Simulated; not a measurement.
# TeWSe (2H monolayer (Janus)): band gap by G0W0 on PBEsol, part 2 of 2

How far does one-shot GW move the PBEsol gap of TeWSe (2H monolayer (Janus))?

PBEsol, then G0W0 on it, plane waves, PAW. Known limits of the many-body steps: finite bands, screening cutoff and k mesh; no spin-orbit coupling in G0W0; screening cutoff under 40 eV in some runs; crude mesh.

So far. Step 2 (Bands along the symmetry lines): Over mesh and path the gap is 1.496 eV, from k = (0.333, 0.333, 0.000) to k = (0.200, 0.200, 0.000), and equal within 1 meV to the least direct gap at k = (0.333, 0.333, 0.000). The program's warnings for this run: xc potential rough in thin density. Step 3 (G0W0 on the 6×6×1 mesh): Over all 7 irreducible mesh points the G0W0 gap is 2.087 eV, from k = (0.333, 0.333, 0.000) to k = (0.167, 0.167, 0.000). The PBEsol gap of this run on the mesh is 1.497 eV.

In doubt: masses and optical values from hybrid runs of this build are listed as unsure (in some of the runs), which bears on the screening that GW takes from such a start.

### 4. Spin-orbit coupling in PBEsol

This run has two-component orbitals with spin-orbit coupling.

This step: DFT, PBEsol with spin-orbit coupling, plane waves, PAW; PAW set soft_1.

input.yaml reads:

```yaml
crystal:
  lattice:
    - [3.3814410947, 0.0, 0.0]
    - [-1.6907205473, 2.9284138894, 0.0]
    - [0.0, 0.0, 30.2]
  atoms:
    - { symbol: W, position: [0.3333333333, 0.6666666667, 0.5041438532] }
    - { symbol: Se, position: [0.6666666667, 0.3333333333, 0.5577226774] }
    - { symbol: Te, position: [0.6666666667, 0.3333333333, 0.4422773226] }
  periodic: [true, true, false]
kpoints:
  mp_grid: { grid: [9, 9, 1] }
  band_path:
    path:
      - [0, 0, 0]
      - [0.5, 0, 0]
      - [0.3333333333333, 0.3333333333333, 0]
      - [0, 0, 0]
    npoints: 10
hamiltonian:
  xc: pbesol
  pseudopotentials: { kind: paw_fr, paw: { folder: soft_1 }, xc_functional: pbe }
scf:
  occupations: { method: fixed }
  n_extra_bands: 10
magnetization:
  noncollinear: true
  spin_orbit: true
output:
  eigenvalues: true
```

Run with:

```bash
dft run input.yaml --threads 4 --pin off --max-ram 17510MiB --backend cpu --events-out ev --progress --plain --runs-dir out
```

Numbers of over 12 decimals in the logs are rounded to 6 here.

Output:

```text
[...]
non-collinear run that drives no moment, with spin-orbit: no starting moment large enough to seed its density (crystal.atoms[].spin), no starting occupations that ask for one, no magnetisation constraint and no magnetic field, so the semilocal B_xc is pinned to zero
Crystal: 3 atoms, lattice volume = 299.048 Å³
Basis set: ecut = 420 eV, 5885 PW (Γ)
Bands: 56, of which v1, the nominal top of the filled ones, is band 46 counted from 1 (45 counted from 0)
Symmetry: 6 space group operations + 6 with time reversal
[...]
k-points: 12 of 81 (time reversal used)
Projection manifold: j_resolved (fully-relativistic pseudo-atomic orbitals)
[...]
SCF iter   1: F=—  HF=-22611.666753 eV  |F-HF|=—  |Δ(HF+E_count)|=         —  Δρ=1.52e-2  dr2=2.42e0  dr2_m=0.00e0 (ungated)  ethr=3.10e-3  |M|=0.00e0 ∫|m|=0.00e0 μB  |m|>n=0.0e0 m-floor=0.0e0 τ_xc=0.0e0  β_m=0.30  ⟨swp⟩=8.1  Hψ=3560  notcnv=0  defer=67
[...]
spin=Noncollinear: Resta preconditioning applied to the charge; magnetization (m_x, m_y, m_z) channels mix plain (no charge-response kernel on spin).
SCF iter   2: F=—  HF=-22611.365574 eV  |F-HF|=—  |Δ(HF+E_count)|=   3.01e-1  Δρ=1.16e-2  dr2=8.97e-1  dr2_m=0.00e0 (ungated)  ethr=3.10e-3  |M|=0.00e0 ∫|m|=0.00e0 μB  |m|>n=0.0e0 m-floor=0.0e0 τ_xc=0.0e0  β_m=0.31  ⟨swp⟩=4.8  Hψ=1225  notcnv=0  defer=71
[...]
SCF iter  10: F=-22611.212881 eV  HF=-22611.212881 eV  |F-HF|=1.46e-8  |Δ(HF+E_count)|=   2.80e-7  Δρ=1.95e-6  dr2=1.25e-8  dr2_m=0.00e0 (ungated)  ethr=2.17e-10  |M|=0.00e0 ∫|m|=0.00e0 μB  |m|>n=0.0e0 m-floor=0.0e0 τ_xc=0.0e0  ⟨swp⟩=26.2  Hψ=5070  notcnv=0
SCF 1 converged in 10 iterations: F = -22611.212881 eV  dr2 = 1.25e-8
[...]
SCF converged after 10 iterations
Magnetization: |M| = 0.0000 μB,  M = (+0.0000, +0.0000, +0.0000) μB
Absolute magnetization: 0.0000 μB (∫|m|)
  site 0: m = (+0.0000, +0.0000, +0.0000) μB, |m| = 0.0000 μB  (R = 1.05 Å)
  site 1: m = (+0.0000, +0.0000, +0.0000) μB, |m| = 0.0000 μB  (R = 1.05 Å)
  site 2: m = (+0.0000, +0.0000, +0.0000) μB, |m| = 0.0000 μB  (R = 1.11 Å)
Free energy (F): -22611.212881 eV
[...]
Internal energy: -22611.212881 eV  (E = F + TS)
E sigma→0 (E₀):  -22611.212881 eV
Fermi energy:    -4.749293 eV
[...]
--- Band table (eV; the first three rows and the last of 12) ---
  k-point 0: bands = [... 42 lower, -5.5980, -5.5980, -5.1480, -5.1480, -2.1106 (-2.1105°), -2.1106 (-2.1105°), -1.8644 (-1.8644°), -1.8644 (-1.8644°), ... 6 higher]
  k-point 1: bands = [... 42 lower, -5.8144, -5.8054, -5.2726, -5.1390, -2.4857, -2.3570, -2.1627, -2.0958 (-2.0958°), ... 6 higher]
  k-point 2: bands = [... 42 lower, -6.0979, -5.9851, -5.6275, -5.5509, -3.1938, -3.0679, -2.4673, -2.3823, ... 6 higher]
  k-point 11: bands = [... 42 lower, -7.1025, -7.0268, -5.1927, -4.7493, -3.5380, -3.4897, -2.5226, -2.5122, ... 6 higher]
  ° read free of the cell's end (the report's vacuum.weakly_bound_levels)
```

Run time: 43 s. Hardware: 4 threads of Arm Neoverse V1, shared host; peak memory 1.6 GiB; 2.7 min of CPU time.

This step gave:

- filled bands: 46
- gap: 1.163 eV
- valence top at: K
- conduction bottom at: k = (0.200, 0.200, 0.000)
- least direct gap: 1.211 eV
- cell height: 30.20 Å
- thickness between outer atoms: 3.486 Å
- ionisation potential (top face): 5.089 eV
- electron affinity (top face): 3.926 eV

Over mesh and path the gap is 1.163 eV, from k = (0.333, 0.333, 0.000) to k = (0.200, 0.200, 0.000). The least direct gap found is 1.211 eV, at k = (0.333, 0.333, 0.000). On the 9×9×1 mesh alone the same run gives 1.211 eV, so that mesh misses an edge of PBEsol+SOC: 1.211 − 1.163 = +0.048 eV. PBEsol+SOC against PBEsol: 1.163 − 1.496 = −0.333 eV. The runs also differ in mesh (6×6×1 and 9×9×1), so how much of this comes from spin-orbit coupling alone is not known.

### 5. Side by side

Each gap is the least one over the points named; times are wall times on shared hosts, not benchmarks. A G0W0 time includes the run's own self-consistent start. Rows marked * are further runs, not shown as steps, whose inputs differ from the G0W0 step on the same start in the columns given; solver thresholds can differ too.

| level | mesh | files, cutoff | bands summed, screening | points | gap (eV) | valence top | conduction bottom | least direct gap (eV) | time |
| --- | --- | --- | --- | --- | --- | --- | --- | --- | --- |
| PBEsol | 6×6×1 | soft_1 PAW, 420 eV | - | mesh and path | 1.496 | (0.333, 0.333, 0.000) | (0.200, 0.200, 0.000) | 1.497 | 5.3 s |
| PBEsol+SOC | 9×9×1 | soft_1 PAW, 420 eV | - | mesh and path | 1.163 | (0.333, 0.333, 0.000) | (0.200, 0.200, 0.000) | 1.211 | 43 s |
| G0W0@PBEsol* | 6×6×1 | soft_1 PAW, 420 eV | 118, 27 eV | all 7 irreducible mesh points | 2.021 | (0.333, 0.333, 0.000) | (0.167, 0.167, 0.000) | 2.173 | 29 s |
| G0W0@PBEsol* | 6×6×1 | soft_1 PAW, 420 eV | 292, 54 eV | all 7 irreducible mesh points | 2.075 | (0.333, 0.333, 0.000) | (0.167, 0.167, 0.000) | 2.168 | 1.9 min |
| G0W0@PBEsol | 6×6×1 | soft_1 PAW, 420 eV | 602, 90 eV | all 7 irreducible mesh points | 2.087 | (0.333, 0.333, 0.000) | (0.167, 0.167, 0.000) | 2.157 | 8.9 min |
| G0W0@PBEsol* | 9×9×1 | soft_1 PAW, 420 eV | 292, 54 eV | all 12 irreducible mesh points | 2.159 | (0.333, 0.333, 0.000) | (0.111, 0.222, 0.000) | 2.181 | 6.3 min |
| G0W0@PBEsol* | 3×3×1 | soft_1 PAW, 420 eV | 292, 54 eV | all 3 irreducible mesh points | 2.002 | (0.333, 0.333, 0.000) | (0.333, 0.333, 0.000) | 2.002 | 28 s |

### 6. What came out

| Item | Value |
| --- | --- |
| PBEsol gap over mesh and path | 1.496 eV, from k = (0.333, 0.333, 0.000) to k = (0.200, 0.200, 0.000), and equal within 1 meV to the least direct gap at k = (0.333, 0.333, 0.000) |
| G0W0@PBEsol gap over all 7 irreducible mesh points | 2.087 eV, from k = (0.333, 0.333, 0.000) to k = (0.167, 0.167, 0.000) |
| PBEsol+SOC gap over mesh and path | 1.163 eV |
| estimated limit in bands and cutoff, on this mesh | 2.098 eV |
| GW settings | 6×6×1 mesh, 579 empty bands, screening to 90 eV, PAW set soft_1 files |
| known limits | finite bands, screening cutoff and k mesh; no spin-orbit coupling in G0W0; screening cutoff under 40 eV in some runs; crude mesh |

What this shows: Over all 7 irreducible mesh points the G0W0 gap is 2.087 eV, from k = (0.333, 0.333, 0.000) to k = (0.167, 0.167, 0.000). The PBEsol gap of this run on the mesh is 1.497 eV. Other states bound it: the two that bound the G0W0 gap lie 1.519 eV apart in PBEsol, so state for state the correction is 2.087 − 1.519 = +0.568 eV, while gap against gap it is 2.087 − 1.497 = +0.590 eV. The valence state moves by −5.129 − (−4.994) = −0.135 eV and the conduction state by −3.042 − (−3.475) = +0.433 eV, on the run's own scale; with 118 bands the edge states move by +0.479 and +0.981 eV, so the split between the edges depends on the bands and cutoff. Over mesh and path, PBEsol puts the conduction bottom at k = (0.200, 0.200, 0.000), which is no corrected point. The start's gap on the mesh of the G0W0 run, 1.497 eV, is no wider than the 1.496 eV found there, so it is not shown that this mesh misses an edge. Levels at other points were not corrected, so a lower G0W0 gap elsewhere in the zone is not ruled out. From 118 bands and 27 eV to 602 bands and 90 eV the gap moves by 2.087 − 2.021 = +0.066 eV (rung by rung 2.021, 2.075, 2.087 eV); bands and screening cutoff rise together, so their parts are not told apart. A line in one over the bands through the two highest rungs gives 2.087 + (2.087 − 2.075) × 292 / (602 − 292) = 2.098 eV, and through the pair below 2.075 + (2.075 − 2.021) × 118 / (292 − 118) = 2.112 eV. The two agree within 0.03 eV and the same two states bound the gap in each rung, so 2.098 eV is taken as an estimate of the limit on this mesh. With the 9×9×1 mesh in place of the 6×6×1 mesh and all else as in the G0W0@PBEsol row with 292 bands, the gap differs by 2.159 − 2.075 = +0.084 eV, and that of the start by 1.498 − 1.497 = +0.001 eV; an edge lies at another k point, so this need not be the shift of one pair of states. With the 3×3×1 mesh in place of the 6×6×1 mesh and all else as in the G0W0@PBEsol row with 292 bands, the gap differs by 2.002 − 2.075 = −0.073 eV, and that of the start by 1.479 − 1.497 = −0.018 eV; an edge lies at another k point, so this need not be the shift of one pair of states. G0W0 on other starts in this series, not shown as steps and not all at these settings: 2.342 eV on HSE06 (6×6×1, soft_1 PAW, 292 bands, 54 eV). PBEsol+SOC against PBEsol: 1.163 − 1.496 = −0.333 eV. The runs also differ in mesh (6×6×1 and 9×9×1), so how much of this comes from spin-orbit coupling alone is not known. What spin-orbit coupling does to the G0W0 levels was not computed, so no sum with the G0W0 gap is formed. The G0W0 runs are scalar-relativistic. G0W0 is shown with one set of atomic data (soft_1 PAW), so the error from the files is not known here. A screening cutoff under 40 eV is crude: G0W0@PBEsol with 118 bands at 27 eV. The 3×3×1 mesh is crude for this cell: the images of its supercell lie only 10 Å apart. Failed or unusable runs on PBEsol in this series, left out of the table: G0W0@PBEsol (6×6×1 mesh, soft_1 PAW files, 420 eV, 1065 empty bands) reached its time limit after 25 min.

[Paths, hosts, dates, memory and timing lines, banners, echoed tables and standing remarks are left out of the program output.]

[Logs are printed without paths, hosts, clocks, repeated set-up lines and the standing remarks that a program may print on its own settings, such as how far it seeks lower states.]

[Runs of the session that timed out or met a known fault of the program may be left out.]

[Cells called generated may have been cut or substituted from an entry of the Crystallography Open Database or the Materials Project.]

[Hosts, paths, dates, database ids (printed as entryN), source tags and the programs' standing remarks are cut or masked in the printed files.]
